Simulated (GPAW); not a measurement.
# Calculated records

```json
{"subject": "A Na chain with one bond drawn out by 0.6 Å: converging a transmission", "lattice_ang": [[9.0, 0.0, 0.0], [0.0, 9.0, 0.0], [0.0, 0.0, 40.2]], "atoms": [["Na", 0.5, 0.5, 0.041], ["Na", 0.5, 0.5, 0.1231], ["Na", 0.5, 0.5, 0.2052], ["Na", 0.5, 0.5, 0.2873], ["Na", 0.5, 0.5, 0.3694], ["Na", 0.5, 0.5, 0.4515], ["Na", 0.5, 0.5, 0.5485], ["Na", 0.5, 0.5, 0.6306], ["Na", 0.5, 0.5, 0.7127], ["Na", 0.5, 0.5, 0.7948], ["Na", 0.5, 0.5, 0.8769], ["Na", 0.5, 0.5, 0.959]], "method": "GPAW LCAO, PAW setups; Landauer transmission from Green's functions with principal layers (ASE), zero bias (and 1 further level or step)", "program": "GPAW 26.7.0", "settings_of_one_run": "DZP basis, LDA, grid spacing 0.2 Å, smearing width 0.1 eV, energies (-2, 2, 0.05) eV, broadening 0.0001 eV, 1×1×2 SCF mesh, 9 k-points along the leads, period 13.2 Å, temperature 200 K, bias (0.1, 0.2, 0.5, 1, 1.5, 2) V, stretch 0.6 Å", "cost": "16 runs, 16 min in all on 1 thread of Arm Neoverse V2, shared host (the runs of this entry)", "notes": "The geometry was built from estimated bond lengths and not relaxed, so the numbers describe this model structure. The currents use the zero-bias T(E) throughout, which holds only while the bias is small against the distance to the nearest feature.", "results": {"conductance_at_the_base_settings": "0.958 G₀", "range_over_the_k_points_along_the_lead_2_to_30": "0.957 to 0.958 G₀", "range_over_the_smearing_0p01_to_0p4_ev": "0.941 to 0.984 G₀", "range_over_the_periods_in_a_principal_layer_3_to_5": "0.957 to 0.958 G₀", "range_over_the_energy_step_0p0125_to_0p2_ev": "0.957 to 0.958 G₀"}}
```

[Logs are printed without paths, hosts, clocks, repeated set-up lines and the standing remarks that a program may print on its own settings, such as how far it seeks lower states.]

[Hosts, paths, dates, database ids (printed as entryN), source tags and the programs' standing remarks are cut or masked in the printed files.]
